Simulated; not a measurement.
**Scatterers in a linear Mg chain**

Which defect blocks the current most, and in which spin?

Main program and level: unnamed code; DFT PBE, plane waves, PAW; relaxation of a chain's period, in the first sound run; inputs show where later runs differ.

Report form: the programs' logs are mostly left out.

**1. Starting point**

The cell holds 1 atom: 1 Mg. Cell: a = 7.500 Å, b = 7.500 Å, c = 2.623 Å, α = 90.0°, β = 90.0°, γ = 90.0°. Vacuum lies along a and b. The structure's axis is c.

**2. The relaxed wire**

Band widths follow the bond lengths, so the chain is relaxed first. The atoms and the third cell vector are free; the box across stays fixed as vacuum. Moments are seeded so that a magnetic state can form if it lies lower. A Fermi-Dirac smearing is set since the result may be a metal. The pressure printed is a third of the stress's trace over the whole box, vacuum included; only the stress along the axis is relaxed.

input.yaml reads:

```yaml
crystal:
  lattice:
    - [7.5, 0.0, 0.0]
    - [0.0, 7.5, 0.0]
    - [0.0, 0.0, 2.6226]
  atoms:
    - { symbol: Mg, position: [0.5, 0.5, 0.0], spin: 0.5 }
magnetization:
  spin_polarized: true
kpoints:
  mp_grid: { grid: [1, 1, 31] }
scf:
  occupations: { method: fermi_dirac, width: 0.05 }
hamiltonian:
  xc: pbe
relax:
  cell: { fix: [a, b, alpha, beta, gamma] }
  max_steps: 60
```

Launch:

```sh
$ dft run input.yaml --threads 4 --pin off --max-ram 8192MiB --backend cpu --events-out ev --progress --plain --runs-dir out
```

It took 9.8 s on 4 threads of Arm Neoverse V1, shared host; peak memory 0.38 GiB.

Step by step:

```
step  energy less that of the first step (eV)  largest force component (eV/Å)  pressure (GPa)  volume (Å³)
   1                                   0.0000                          0.0000            1.25       147.52
   2                                  -0.1461                          0.0000            0.74       154.71
   3                                  -0.2358                          0.0000            0.32       161.90
   4                                  -0.2772                          0.0000           -0.02       169.28
   5                                  -0.2827                          0.0000           -0.14       172.86
   6                                  -0.2829                          0.0000           -0.16       173.62
  7*                                  -0.2847                          0.0000           -0.15       173.62
   8                                  -0.2848                          0.0000           -0.16       174.19
  9*                                  -0.2848                          0.0000           -0.16       174.19
```

Relaxation steps marked * repeat the geometry before them on a plane-wave basis chosen anew for their cell, so energy and pressure can jump there.

```
cell as run  before  after   change
      c (Å)   2.623  3.097  +18.1 %
```

The relaxed structure:

```
Mg
1.0
     7.50000    0.00000    0.00000
     0.00000    7.50000    0.00000
     0.00000    0.00000    3.09679
Mg
1
Direct
  0.50000 0.50000 0.00000
```

Numbers from this step:

```
energy at zero smearing    : -1922.6168 eV
cell length along the wire : 3.097 Å
```

The cell's length comes to 3.097 Å with no moment. That is +18 % against the start, more than a small adjustment.

The cell grew by 18.1 % in its periodic edges.

**3. Bands of the perfect wire**

This step: DFT PBE, plane waves, PAW; channels and complex bands of a perfect chain.

At the relaxed period the Bloch states of the perfect chain are found at each energy: those that move forward count the open channels, and those that decay describe how a disturbance dies away inside the wire itself. An energy step of 0.035 eV is under the 0.039 eV that the program asks for its thermal average at 300 K.

input.yaml reads:

```yaml
crystal:
  lattice:
    - [7.5, 0.0, 0.0]
    - [0.0, 7.5, 0.0]
    - [0.0, 0.0, 3.0967894852]
  atoms:
    - { symbol: Mg, position: [0.5, 0.5, 0.0] }
kpoints:
  mp_grid: { grid: [1, 1, 26] }
scf:
  occupations: { method: fermi_dirac, width: 0.05 }
hamiltonian:
  xc: pbe
output:
  transmission:
    e_range: [-2, 2]
    de: 0.035
    kmesh: [1, 1]
    reduced_basis: true
    leads: [[0, 0]]
```

Wall time 16 s (4 threads); peak memory 0.4 GiB.

Numbers from this step:

```
energy at zero smearing                                         : -1922.6157 eV
channels at the energy nearest the Fermi level, one spin        : 0
conductance of the lead as this run defines it                  : 3.79e-4 G₀
slowest decay in the lead at the energy nearest the Fermi level : 0.0339 Å⁻¹
band gap                                                        : 0.4786 eV
```

The open channels of the lead, one spin by energy, zero at the Fermi level:

```
energy (eV)  open channels of the lead, one spin
     -2.000                                    1
     -1.895                                    1
     -1.790                                    1
     -1.685                                    1
     -1.615                                    1
     -1.510                                    1
     -1.405                                    1
     -1.300                                    1
     -1.195                                    1
     -1.090                                    1
     -0.985                                    1
     -0.915                                    1
     -0.810                                    1
     -0.705                                    1
     -0.600                                    1
     -0.495                                    1
     -0.390                                    1
     -0.285                                    1
     -0.215                                    1
     -0.110                                    0
     -0.005                                    0
      0.100                                    0
      0.205                                    0
      0.310                                    3
      0.415                                    3
      0.485                                    3
      0.590                                    3
      0.695                                    3
      0.800                                    3
      0.905                                    3
      1.010                                    3
      1.115                                    3
      1.185                                    3
      1.290                                    3
      1.395                                    3
      1.500                                    3
      1.605                                    3
      1.710                                    4
      1.815                                    4
      1.885                                    4
```

The slowest values at each energy, most degenerate partners merged, listed up to 1.5 1/Å. Im kz of the slowest decaying states against energy, zero at the Fermi level:

```
energy (eV)  decay 1 (Å⁻¹)  decay 2 (Å⁻¹)  decay 3 (Å⁻¹)  decay 4 (Å⁻¹)
     -2.000          0.790          0.975           1.10           1.28
     -1.790          0.753          0.947           1.07           1.26
     -1.615          0.720          0.923           1.05           1.24
     -1.405          0.679          0.893           1.02           1.22
     -1.195          0.635          0.862          0.996           1.19
     -0.985          0.588          0.830          0.968           1.17
     -0.810          0.545          0.802          0.944           1.15
     -0.600          0.489          0.767          0.914           1.13
     -0.390          0.426          0.731          0.883           1.10
     -0.215          0.365          0.699          0.857           1.08
     -0.005         0.0339          0.275          0.658          0.824
      0.205         0.0266          0.134          0.615          0.790
      0.415          0.569          0.754           1.00           1.09
      0.590          0.527          0.723          0.978           1.06
      0.800          0.471          0.684          0.949           1.04
      1.010          0.408          0.642          0.919           1.01
      1.185          0.347          0.605          0.894          0.987
      1.395          0.255          0.558          0.863          0.958
      1.605         0.0955          0.506          0.830          0.929
      1.815          0.448          0.796          0.898          0.960
```

By hand: the program gives 5.2179 × 10^10 S/m² over the cell's cross-section of 56.25 Å² = 5.625 × 10^-19 m², so one cell conducts 2.935 × 10^-8 S. Divided by G0 = 2e²/h = 7.748 × 10^-5 S this is 3.8e-4 G0, a resistance of 34071 kΩ.

At the computed energy nearest the Fermi level there are 0 channels a spin, and the thermal average gives 3.8e-4 G₀; the gap is 0.48 eV.

**4. Relaxation of the scattering region, 13 atoms, spin none, defect H placed at the side, top site**

This step: DFT PBE, plane waves, PAW; relaxation of a junction in a chain, ends held.

System of this step: linear Mg chain, H placed at the side, top site. The cell holds 13 atoms: 12 Mg and 1 H. Its edges and angles: a = 7.500 Å, b = 7.500 Å, c = 37.161 Å, α = 90.0°, β = 90.0°, γ = 90.0°. Regions: held atoms, 7 atoms (7 Mg); free atoms, 6 atoms (5 Mg and 1 H). Vacuum lies along a and b. The structure's axis is c.

6 atoms at the defect are free to relax, while 7 stay where the perfect chain has them, so that the ends still repeat as a lead.

input.yaml reads:

```yaml
crystal:
  lattice:
    - [7.5, 0.0, 0.0]
    - [0.0, 7.5, 0.0]
    - [0.0, 0.0, 37.1614738221]
  atoms:
    - { symbol: Mg, position: [0.5, 0.5, 0.0] }
    - { symbol: Mg, position: [0.5, 0.5, 0.083333333] }
    - { symbol: Mg, position: [0.5, 0.5, 0.166666667] }
    - { symbol: Mg, position: [0.5, 0.5, 0.25] }
    - { symbol: Mg, position: [0.5, 0.5, 0.333333333] }
    - { symbol: Mg, position: [0.5, 0.5, 0.416666667] }
    - { symbol: Mg, position: [0.5, 0.5, 0.5] }
    - { symbol: Mg, position: [0.5, 0.5, 0.583333333] }
    - { symbol: Mg, position: [0.5, 0.5, 0.666666667] }
    - { symbol: Mg, position: [0.5, 0.5, 0.75] }
    - { symbol: Mg, position: [0.5, 0.5, 0.833333333] }
    - { symbol: Mg, position: [0.5, 0.5, 0.916666667] }
    - { symbol: H, position: [0.5, 0.722453333, 0.5] }
kpoints:
  mp_grid: { grid: [1, 1, 2] }
scf:
  occupations: { method: fermi_dirac, width: 0.05 }
hamiltonian:
  xc: pbe
relax:
  constraints: [{ sites: [0, 1, 2, 3, 9, 10, 11] }]
  f_tol: 0.03
  max_steps: 40
```

The job ended after 38 s (4 threads; peak memory 1.8 GiB; 2.4 min of CPU time).

The steps of the relaxation:

```
step  energy less that of the first step (eV)  largest force component (eV/Å)
   1                                   0.0000                          0.9335
   2                                  -0.1590                          0.2599
   3                                  -0.2532                          0.1053
   4                                  -0.2991                          0.0863
   5                                  -0.3212                          0.0547
   6                                  -0.3300                          0.0217
   7                                  -0.3300                          0.0217
   8                                  -0.3365                          0.0177
   9                                  -0.3431                          0.0101
  10                                  -0.3473                          0.0056
```

Forces are held to the 4 operations that the run works with; a distortion that breaks them can't arise in this run.

The atoms that moved most (Å):

```
atom     dx      dy      dz  length
 H13  0.000   1.545   0.000   1.545
 Mg7  0.000   1.465   0.000   1.465
 Mg8  0.000   0.173  -0.305   0.350
 Mg6  0.000   0.173   0.305   0.350
 Mg5  0.000  -0.058   0.163   0.174
 Mg9  0.000  -0.058  -0.163   0.174
```

The relaxed structure:

```cif
data_structure
_symmetry_space_group_name_H-M 'P 1'
_symmetry_Int_Tables_number 1
_cell_length_a 7.5000
_cell_length_b 7.5000
_cell_length_c 37.1615
_cell_angle_alpha 90.000
_cell_angle_beta 90.000
_cell_angle_gamma 90.000
_cell_volume 2090.33
loop_
_atom_site_label
_atom_site_type_symbol
_atom_site_fract_x
_atom_site_fract_y
_atom_site_fract_z
_atom_site_occupancy
Mg1 Mg 0.50000 0.50000 0.00000 1
Mg2 Mg 0.50000 0.50000 0.08333 1
Mg3 Mg 0.50000 0.50000 0.16667 1
Mg4 Mg 0.50000 0.50000 0.25000 1
Mg5 Mg 0.50000 0.49221 0.33773 1
Mg6 Mg 0.50000 0.52306 0.42486 1
Mg7 Mg 0.50000 0.69538 0.50000 1
Mg8 Mg 0.50000 0.52306 0.57514 1
Mg9 Mg 0.50000 0.49221 0.66227 1
Mg10 Mg 0.50000 0.50000 0.75000 1
Mg11 Mg 0.50000 0.50000 0.83333 1
Mg12 Mg 0.50000 0.50000 0.91667 1
H13 H 0.50000 0.92842 0.50000 1
```

Numbers from this step:

- energy at zero smearing: -23086.8929 eV

The largest force component on a free atom ends at 0.006 eV/Å, under the limit of 0.03. H ends nearest to Mg at 1.75 Å. 1 atom of the wire itself, hydrogen apart, moved by over 0.45 Å, up to 1.47 Å.

[end of part 1 of 3]

[Logs are printed without paths, hosts, clocks, repeated set-up lines and the standing remarks that a program may print on its own settings, such as how far it seeks lower states.]

[Hosts, paths, dates, database ids (printed as entryN), source tags and the programs' standing remarks are cut or masked in the printed files.]
